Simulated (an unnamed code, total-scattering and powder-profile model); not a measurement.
## The PDF of TiClF

Space group P4/nmm (no. 129, origin choice 1), a = 3.2066 Å, c = 8.4431 Å.

| site | atom | x | y | z |
| --- | --- | --- | --- | --- |
| 2c | Ti | 1/2 | 0 | 0.8238 |
| 2c | Cl | 1/2 | 0 | 0.3202 |
| 2a | F | 1/2 | 1/2 | 0 |

The structure is made up (other elements in a known structure type) and was relaxed with DFT (PBEsol) in that symmetry; it need not be stable.

Simulated PDF in the usual small-box form: Gaussian pair peaks weighted by bi bj/⟨b⟩² (atomic numbers for X-rays), the baseline −4πρ₀r, resolution damping and a Fourier cut at Qmax. Settings: neutron weights, Uiso Ti 0.0098, Cl 0.0127, F 0.0124 Å², Qmax 30 Å⁻¹, Qdamp 0.006 Å⁻¹, Qbroad 0.017 Å⁻¹, δ₂ 2.5 Å², r up to 12.0 Å.

Predict G(r) up to 12 Å.

| maximum (Å) | G (Å⁻²) | heaviest pairs near it |
| --- | --- | --- |
| 2.32 | -1.6 | Ti–F 2.187 Å, 4 per Ti on average (negative weight); F–F 2.267 Å, 4 per F on average |
| 3.18 | 16.0 | Cl–F 3.143 Å, 4 per Cl on average; Cl–Cl 3.207 Å, 4 per Cl on average; F–F 3.207 Å, 4 per F on average |
| 3.70 | 0.3 | Cl–Cl 3.789 Å, 4 per Cl on average |

Weights bi bj/⟨b⟩² an atom pair: Ti–Ti 0.76, Ti–Cl -2.13, Ti–F -1.26, Cl–Cl 5.94, Cl–F 3.50, F–F 2.07.

Pairs of Ti with the other elements have negative weight and lower G where they fall. Further pairs under 3.3 Å, not among the heaviest above: Ti–Cl 2.573 Å, 4 per Ti; Ti–Ti 3.207 Å, 4 per Ti.

Maxima of clear prominence from the shortest distance on, r in Å (G in Å⁻²): 2.32 (-1.6), 3.18 (16.0), 3.70 (0.3), 4.51 (13.8), 5.87 (7.5), 6.44 (5.5), 7.24 (10.9), 8.04 (-6.8), 8.67 (6.5), 9.77 (9.3), 11.19 (1.7), 11.67 (7.3).

Measured cost: 26 s on 4 threads of Arm Neoverse V1, shared host (unnamed code, cell relaxation, PBEsol, TiClF, 6 atoms, k-mesh 7×7×4, cutoff 420 eV).

[A formula made up here can match a known compound.]
